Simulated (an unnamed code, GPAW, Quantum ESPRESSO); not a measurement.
# Simulated XPS, UPS and emission spectra of Se, part 3 of 7

Wanted: projected DOS of Se, weighted into photoemission and X-ray emission spectra, at several levels of theory.

unnamed code, Quantum ESPRESSO 7.5 and GPAW 26.7.0; DFT, PBE, plane-wave PAW, default files, scalar-relativistic (the session's first sound run).

So far. Step 2 (The base run): At this level the gap is 1.02 eV on the path. Step 4 (With LDA): At this level the gap is 0.92 eV on the path.

### Step 5. Quantum ESPRESSO: self-consistent run

This step: DFT, PBE, plane waves, ultrasoft GBRV pseudopotentials, scalar-relativistic (Quantum ESPRESSO 7.5).

The main run's cell is run in Quantum ESPRESSO, with other potentials, to see which digits hang on the program.

scf.in

```
&control
  calculation = 'scf'
  prefix = 'pes'
  outdir = './tmp'
  pseudo_dir = './pp'
  tprnfor = .true.
  tstress = .true.
/
&system
  ibrav = 0
  nat = 3
  ntyp = 1
  ecutwfc = 40.0
  ecutrho = 200.0
  occupations = 'smearing'
  nbnd = 19
  smearing = 'fd'
  degauss = 0.00147
/
&electrons
  conv_thr = 3e-09
  mixing_beta = 0.5
  electron_maxstep = 120
/
ATOMIC_SPECIES
Se 78.9710 se_pbe_v1.uspp.F.UPF
CELL_PARAMETERS angstrom
 4.366200000 0.000000000 0.000000000
 -2.183100000 3.781240118 0.000000000
 0.000000000 0.000000000 4.953600000
ATOMIC_POSITIONS crystal
Se 0.774600000 0.774600000 0.000000000
Se 0.000000000 0.225400000 0.666666667
Se 0.225400000 0.000000000 0.333333333
K_POINTS automatic
6 6 6 0 0 0
```

Launch:

```sh
OMP_NUM_THREADS=1 mpirun -n 2 pw.x -nk 2 -in scf.in > scf.out
```

What it wrote:

```text
Program PWSCF v.7.5 starts

     This program is part of the open-source Quantum ESPRESSO suite
     for quantum simulation of materials; please cite
         "P. Giannozzi et al., J. Phys.:Condens. Matter 21 395502 (2009);
         "P. Giannozzi et al., J. Phys.:Condens. Matter 29 465901 (2017);
         "P. Giannozzi et al., J. Chem. Phys. 152 154105 (2020);
          URL
     in publications or presentations arising from this work. More details at

     Parallel version (MPI & OpenMP), running on       2 processor cores
     Number of MPI processes:                 2
     Threads/MPI process:                     1

     MPI processes distributed on     1 nodes
     8233 MiB available memory on the printing compute node when the environment starts

     Current dimensions of program PWSCF are:
     Max number of different atomic species (ntypx) = 10
     Max number of k-points (npk) =  40000
     Max angular momentum in pseudopotentials (lmaxx) =  4
     Message from routine setup:
     using ibrav=0 with symmetry is DISCOURAGED, use correct ibrav instead

     K-points division:     npool     =       2
     Subspace diagonalization in iterative solution of the eigenvalue problem:
     a serial algorithm will be used

     G-vector sticks info
     --------------------
     sticks:   dense  smooth     PW     G-vecs:    dense   smooth      PW
     Sum         931     745    223                26341    18853    3063

     Using Slab Decomposition

     bravais-lattice index     =            0
     lattice parameter (alat)  =       8.2509  a.u.
     unit-cell volume          =     551.8937 (a.u.)^3
     number of atoms/cell      =            3
     number of atomic types    =            1
     number of electrons       =        18.00
     number of Kohn-Sham states=           19
     kinetic-energy cutoff     =      40.0000  Ry
     charge density cutoff     =     200.0000  Ry
     scf convergence threshold =      3.0E-09
     mixing beta               =       0.5000
     number of iterations used =            8  plain     mixing
     Exchange-correlation= SLA  PW   PBE  PBE
                           (   1   4   3   4   0   0   0)

     celldm(1)=   8.250922  celldm(2)=   0.000000  celldm(3)=   0.000000
     celldm(4)=   0.000000  celldm(5)=   0.000000  celldm(6)=   0.000000

     crystal axes: (cart. coord. in units of alat)
               a(1) = (   1.000000   0.000000   0.000000 )
               a(2) = (  -0.500000   0.866025   0.000000 )
               a(3) = (   0.000000   0.000000   1.134533 )

     reciprocal axes: (cart. coord. in units 2 pi/alat)
               b(1) = (  1.000000  0.577350 -0.000000 )
               b(2) = (  0.000000  1.154701  0.000000 )
               b(3) = (  0.000000 -0.000000  0.881420 )

     PseudoPot. # 1 for Se read from file:
     ./pp/se_pbe_v1.uspp.F.UPF
     Pseudo is Ultrasoft + core correction, Zval =  6.0
     Generated by new atomic code, or converted to UPF format
     Using radial grid of  877 points,  6 beta functions with:
                l(1) =   0
                l(2) =   0
                l(3) =   1
                l(4) =   1
                l(5) =   2
                l(6) =   2
     Q(r) pseudized with  8 coefficients,  rinner =    1.300   1.300   1.300
                                                       1.300   1.300

     atomic species   valence    mass     pseudopotential
     Se                6.00    78.97100     Se( 1.00)

      6 Sym. Ops. (no inversion) found ( 4 have fractional translation)

   Cartesian axes

     site n.     atom                  positions (alat units)
         1        Se     tau(   1) = (   0.3873000   0.6708233   0.0000000  )
         2        Se     tau(   2) = (  -0.1127000   0.1952021   0.7563556  )
         3        Se     tau(   3) = (   0.2254000   0.0000000   0.3781778  )

     number of k points=    34  Fermi-Dirac smearing, width (Ry)=  0.0015
                       cart. coord. in units 2pi/alat
        k(    1) = (   0.0000000   0.0000000   0.0000000), wk =   0.0092593
        k(    2) = (   0.0000000   0.0000000   0.1469033), wk =   0.0185185
        k(    3) = (   0.0000000   0.0000000   0.2938065), wk =   0.0185185
        k(    4) = (   0.0000000   0.0000000  -0.4407098), wk =   0.0092593
        k(    5) = (   0.0000000   0.1924501   0.0000000), wk =   0.0555556
        k(    6) = (   0.0000000   0.1924501   0.1469033), wk =   0.0555556
        k(    7) = (   0.0000000   0.1924501   0.2938065), wk =   0.0555556
        k(    8) = (   0.0000000   0.1924501  -0.4407098), wk =   0.0555556
        k(    9) = (   0.0000000   0.3849002   0.0000000), wk =   0.0555556
        k(   10) = (   0.0000000   0.3849002   0.1469033), wk =   0.0555556
        k(   11) = (   0.0000000   0.3849002   0.2938065), wk =   0.0555556
        k(   12) = (   0.0000000   0.3849002  -0.4407098), wk =   0.0555556
        k(   13) = (   0.0000000  -0.5773503   0.0000000), wk =   0.0277778
        k(   14) = (   0.0000000  -0.5773503   0.1469033), wk =   0.0555556
        k(   15) = (   0.0000000  -0.5773503   0.2938065), wk =   0.0555556
        k(   16) = (   0.0000000  -0.5773503  -0.4407098), wk =   0.0277778
[...]
k(   27) = (   0.3333333   0.5773503   0.2938065), wk =   0.0370370
        k(   28) = (   0.3333333   0.5773503  -0.4407098), wk =   0.0185185
        k(   29) = (   0.0000000   0.1924501  -0.1469033), wk =   0.0555556
        k(   30) = (   0.0000000   0.1924501  -0.2938065), wk =   0.0555556
        k(   31) = (   0.0000000   0.3849002  -0.1469033), wk =   0.0555556
        k(   32) = (   0.0000000   0.3849002  -0.2938065), wk =   0.0555556
        k(   33) = (  -0.1666667   0.4811252  -0.1469033), wk =   0.1111111
        k(   34) = (  -0.1666667   0.4811252  -0.2938065), wk =   0.1111111

     Dense  grid:    26341 G-vectors     FFT dimensions: (  40,  40,  45)

     Smooth grid:    18853 G-vectors     FFT dimensions: (  36,  36,  45)

     Initial potential from superposition of free atoms

     starting charge      17.9998, renormalised to      18.0000
     Starting wfcs are   12 randomized atomic wfcs +    7 random wfcs

     Self-consistent Calculation

     iteration #  1     ecut=    40.00 Ry     beta= 0.50
     Davidson diagonalization with overlap
     ethr =  1.00E-02,  avg # of iterations =  5.8

     Threshold (ethr) on eigenvalues was too large:
[...]
total energy              =    -130.80457023 Ry
     estimated scf accuracy    <       0.00000876 Ry

     iteration #  5     ecut=    40.00 Ry     beta= 0.50
     Davidson diagonalization with overlap
     ethr =  4.87E-08,  avg # of iterations =  2.6

     total energy              =    -130.80457263 Ry
     estimated scf accuracy    <       0.00000060 Ry

     iteration #  6     ecut=    40.00 Ry     beta= 0.50
     Davidson diagonalization with overlap
     ethr =  3.33E-09,  avg # of iterations =  4.6

     total energy              =    -130.80457312 Ry
     estimated scf accuracy    <       0.00000002 Ry

     iteration #  7     ecut=    40.00 Ry     beta= 0.50
     Davidson diagonalization with overlap
     ethr =  1.03E-10,  avg # of iterations =  4.6

     End of self-consistent calculation

          k = 0.0000 0.0000 0.0000 (  2377 PWs)   bands (ev):

   -11.0659  -6.9449  -6.9449   0.9498   0.9498   1.0287   2.7368   2.7368
     4.3734   6.6739   6.6739   6.9562  10.9577  11.2885  11.2885  13.2032
    13.4935  13.5540  13.5540

          k = 0.0000 0.0000 0.1469 (  2347 PWs)   bands (ev):

   -10.9340  -8.0462  -5.8775   0.5619   1.1003   1.1989   2.7557   2.9988
     4.1691   6.4513   6.4671   6.7073  11.5953  11.5964  11.7214  12.2832
    12.9306  13.8148  14.9046

          k = 0.0000 0.0000 0.2938 (  2353 PWs)   bands (ev):

   -10.5432  -9.0602  -5.0344   0.1261   1.2703   1.3619   2.9404   3.4287
     3.6942   6.0724   6.1822   6.2800  11.2818  11.8553  12.6610  12.9053
    12.9551  14.0775  14.4813

          k = 0.0000 0.0000-0.4407 (  2346 PWs)   bands (ev):

    -9.9089  -9.9089  -4.6941  -0.0820   1.4015   1.4015   3.2358   3.2358
     3.6584   6.0023   6.0023   6.0652  11.0661  12.0558  12.0558  13.3454
    13.7147  13.7147  16.1472

          k = 0.0000 0.1925 0.0000 (  2383 PWs)   bands (ev):

   -10.9608  -7.0425  -6.9351   0.2599   0.6354   1.2151   2.7750   3.1239
     4.1723   6.5882   6.6848   7.2256  10.8926  11.1028  12.1508  13.1984
    13.4866  13.9859  14.5994

          k = 0.0000 0.1925 0.1469 (  2365 PWs)   bands (ev):

   -10.8307  -8.0324  -5.9985   0.2694   0.3884   1.3629   2.8125   3.3497
     4.0722   6.4255   6.5121   7.0866  10.7920  11.6287  12.0727  13.1245
    13.6630  14.6897  15.2096

          k = 0.0000 0.1925 0.2938 (  2362 PWs)   bands (ev):

   -10.4464  -9.0039  -5.2507  -0.1262   0.6559   1.3671   3.1633   3.3260
     3.7878   6.2855   6.3757   6.8645  10.9493  11.9373  12.2645  13.0382
    13.9432  15.1017  15.2471

          k = 0.0000 0.1925-0.4407 (  2370 PWs)   bands (ev):

    -9.8402  -9.8123  -4.9643  -0.2922   1.0418   1.1284   3.1623   3.3912
     3.6209   6.2335   6.3940   6.8106  11.2699  11.4845  12.6279  13.2161
    13.6959  15.0973  15.4789

          k = 0.0000 0.3849 0.0000 (  2354 PWs)   bands (ev):

[...]
14.4859  15.6947  16.3763

          k = 0.0000 0.3849 0.1469 (  2363 PWs)   bands (ev):

[...]
14.8655  15.5917  16.3275

          k = 0.0000 0.3849 0.2938 (  2358 PWs)   bands (ev):

[...]
15.4683  15.8620  16.4568

          k = 0.0000 0.3849-0.4407 (  2338 PWs)   bands (ev):

[...]
14.6211  15.7373  16.3231

          k = 0.0000-0.5774 0.0000 (  2354 PWs)   bands (ev):

[...]
15.1973  15.6171  16.3924

          k = 0.0000-0.5774 0.1469 (  2366 PWs)   bands (ev):

[...]
14.7190  15.2547  15.7026

          k = 0.0000-0.5774 0.2938 (  2372 PWs)   bands (ev):

[...]
15.0817  15.3860  16.4148

          k = 0.0000-0.5774-0.4407 (  2356 PWs)   bands (ev):

[...]
15.6730  15.8905  16.1163

          k = 0.1667 0.2887 0.0000 (  2368 PWs)   bands (ev):

[...]
k = 0.1667 0.2887 0.1469 (  2360 PWs)   bands (ev):

[...]
k = 0.1667 0.2887 0.2938 (  2349 PWs)   bands (ev):

[...]
k = 0.1667 0.2887-0.4407 (  2356 PWs)   bands (ev):

[...]
k = 0.1667 0.4811 0.0000 (  2350 PWs)   bands (ev):

[...]
k = 0.1667 0.4811 0.1469 (  2360 PWs)   bands (ev):

[...]
k = 0.1667 0.4811 0.2938 (  2353 PWs)   bands (ev):

[...]
k = 0.1667 0.4811-0.4407 (  2362 PWs)   bands (ev):

[...]
k = 0.3333 0.5774 0.0000 (  2388 PWs)   bands (ev):

[...]
k = 0.3333 0.5774 0.1469 (  2349 PWs)   bands (ev):

[...]
k = 0.3333 0.5774 0.2938 (  2358 PWs)   bands (ev):

[...]
15.5500  16.2540  16.4523

          k = 0.3333 0.5774-0.4407 (  2370 PWs)   bands (ev):

[...]
15.0097  15.0097  17.1623

          k = 0.0000 0.1925-0.1469 (  2365 PWs)   bands (ev):

[...]
13.5265  14.7507  15.0294

          k = 0.0000 0.1925-0.2938 (  2362 PWs)   bands (ev):

[...]
13.2436  15.0196  15.6662

          k = 0.0000 0.3849-0.1469 (  2363 PWs)   bands (ev):

   -10.6000  -7.9962  -6.3179  -0.1877   0.1256   1.4009   2.1659   3.0079
     3.9190   6.6930   7.2482   8.2617  10.9200  11.6131  13.0610  13.6374
    13.7600  16.0437  16.2400

          k = 0.0000 0.3849-0.2938 (  2358 PWs)   bands (ev):

   -10.2361  -8.8690  -5.7405  -0.5121   0.2172   1.0976   2.8581   2.9927
     3.9325   6.7383   7.2620   8.0815  11.1111  12.3255  12.5796  13.2766
    14.3271  15.2467  15.6948

          k =-0.1667 0.4811-0.1469 (  2360 PWs)   bands (ev):

   -10.4677  -8.0021  -6.4554  -0.3940  -0.1407   1.4156   2.0438   2.8771
     3.9474   6.9370   7.5279   8.4761  10.7838  11.9616  13.4366  14.2913
    14.8048  15.1744  16.9921

          k =-0.1667 0.4811-0.2938 (  2353 PWs)   bands (ev):

   -10.1136  -8.8133  -5.9439  -0.7152  -0.2250   0.7934   2.8275   3.5163
     4.3241   6.6035   7.4353   8.1001  11.0889  12.3148  13.1504  13.9104
    15.1851  15.4530  16.4473

     the Fermi energy is     5.3222 ev

!    total energy              =    -130.80457314 Ry
     estimated scf accuracy    <          1.2E-09 Ry
     smearing contrib. (-TS)   =      -0.00000000 Ry
     internal energy E=F+TS    =    -130.80457314 Ry

     The total energy is F=E-TS. E is the sum of the following terms:
     one-electron contribution =       2.75396438 Ry
     hartree contribution      =       6.89386216 Ry
     xc contribution           =     -88.96410506 Ry
     ewald contribution        =     -51.48829462 Ry

     convergence has been achieved in   7 iterations

     Forces acting on atoms (cartesian axes, Ry/au):

     atom    1 type  1   force =    -0.00794966   -0.01376922    0.00000000
     atom    2 type  1   force =    -0.00794966    0.01376922    0.00000000
     atom    3 type  1   force =     0.01589932    0.00000000    0.00000000

     Total force =     0.027538     Total SCF correction =     0.000044

     Computing stress (Cartesian axis) and pressure

          total   stress  (Ry/bohr**3)                   (kbar)     P=       27.44
   0.00014678  -0.00000000   0.00000000           21.59       -0.00        0.00
   0.00000000   0.00014678   0.00000000            0.00       21.59        0.00
  -0.00000000  -0.00000000   0.00026598           -0.00       -0.00       39.13

     XML data file, charge density, pseudopotentials, collected wavefunctions

     Called by init_run:

     Called by electrons:

     Called by c_bands:

     Called by *egterg:

     Called by h_psi:

     General routines

     Parallel routines

=------------------------------------------------------------------------------=
   JOB DONE.
=------------------------------------------------------------------------------=
```

This step gave:

```
free energy       : -1779.6869 eV
Fermi energy      : 5.322 eV
pressure          : 2.744 GPa
gap on the k-mesh : 1.016 eV
```

At this level the gap is 1.02 eV on the k-mesh of the self-consistent run, which can miss the band edges.

[end of part 3 of 7]

[Logs are printed without paths, hosts, clocks, repeated set-up lines and the standing remarks that a program may print on its own settings, such as how far it seeks lower states.]

[Hosts, paths, dates, database ids (printed as entryN), source tags and the programs' standing remarks are cut or masked in the printed files.]

[Maps of the electrostatic potential energy from the unnamed code leave out the sawtooth potential of an applied field or a dipole correction, so their vacuum need not be flat; work functions include it.]

[Peak lists hold at most the 14 tallest peaks of each spectrum; further lines can be left out.]
